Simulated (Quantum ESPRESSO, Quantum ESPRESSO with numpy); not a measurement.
## Sr2SeO (invented, started as alpha-NaFeO2): Seebeck coefficient, 300 K against p-type doping, fitted and tested on a withheld row

System: Sr2SeO (invented, started as alpha-NaFeO2), 1 O, 1 Se and 2 Sr in the cell, space group R-3m. Cell as run: a = 7.027, b = 7.027, c = 7.027 Å, angles 32.8, 32.8, 32.8°, 4 atoms. From the study “Band extrema and thermoelectric coefficients of Sr2SeO (invented, started as alpha-NaFeO2)”.

Method: DFT PBEsol, scalar-relativistic, plane waves, GBRV ultrasoft pseudopotentials (Quantum ESPRESSO 7.5). Settings shared by all rows: cutoff 45 Ry. Semilocal functionals usually give gaps that are too small, and light masses that are too light along with them. Spin–orbit coupling is left out, which can shift and split bands of the heavier elements. The structure was built on a prototype and is not known to exist; its stability against other structures was not tested.

Mean of the diagonal.

The table, with one value held back:

| p-type doping (cm⁻³) | Seebeck coefficient, 300 K (μV/K) |
| --- | --- |
| 1.000e17 | 752.1 |
| 1.000e18 | 553.9 |
| 3.000e18 | 459.6 |
| 1.000e19 | ? |
| 3.000e19 | 266.0 |
| 1.000e20 | 173.6 |
| 3.000e20 | 103.4 |
| 1.000e21 | 47.5 |

Choose a law, fit it, and give the withheld Seebeck coefficient, 300 K (p-type doping = 1.000e19 cm⁻³).

**Law.** For a non-degenerate semiconductor the Seebeck coefficient moves by (k/e) ln 10 = 198 μV/K for each decade of carriers, a straight line in log10 n. Only rows with |S| over 200 μV/K (a picked bound, near the onset of degeneracy) and past any maximum of |S| are used. In symbols, S = c0 + c1 log10 n, with Seebeck coefficient, 300 K in μV/K.

**Fit.** Least squares on 4 rows: the means are 18.2385 for log10 n and 507.9 for the value; the sums about the means are Sxx = 3.18153 and Sxy = -624.525. So c1 = Sxy/Sxx = -196.297 and c0 = 507.9 − c1 × 18.2385 = 4088.07.

| p-type doping (cm⁻³) | log10 n | computed | fit | computed − fit |
| --- | --- | --- | --- | --- |
| 1.000e17 | 17 | 752.1 | 751.02 | 1.08 |
| 1.000e18 | 18 | 553.9 | 554.72 | -0.82 |
| 3.000e18 | 18.477 | 459.6 | 461.09 | -1.49 |
| 3.000e19 | 19.477 | 266.0 | 264.79 | 1.21 |

The slope is -196 μV/K a decade, 99 % of the non-degenerate 198.

**Prediction.** At p-type doping = 1.000e19 cm⁻³, log10 n = 19, so the law predicts 358.43 μV/K. The computed value is 357.1 μV/K, 1.33 below the prediction (0.4 % of it). The row lies between fitted rows, so this is an interpolation. The miss is about equal to the rms residual of the fit, 1.17.

Wall times in the study that this comes from, which may hold more runs than are used here (Quantum ESPRESSO's pw.x, PBEsol, Sr2SeO, 4 atoms, cutoff 45 Ry), all on 4 MPI ranks of Arm Neoverse V2, shared host:

| run | k-mesh | dense mesh | runs | wall time |
| --- | --- | --- | --- | --- |
| SCF | 6×6×6 | – | 1 | 20 s |
| cell relaxation | 9×9×9 | – | 1 | 12 min |
| SCF | 9×9×9 | – | 1 | 77 s |
| states at fixed density | 12×12×12 | 12×12×12 | 1 | 2 min |
| bands at fixed density | – | – | 2 | 36 to 99 s each |

Each time is that of one step. Some steps read the files of earlier runs, which need not all be listed here.

[Hosts, paths, dates, database ids (printed as entryN), source tags and the programs' standing remarks are cut or masked in the printed files.]
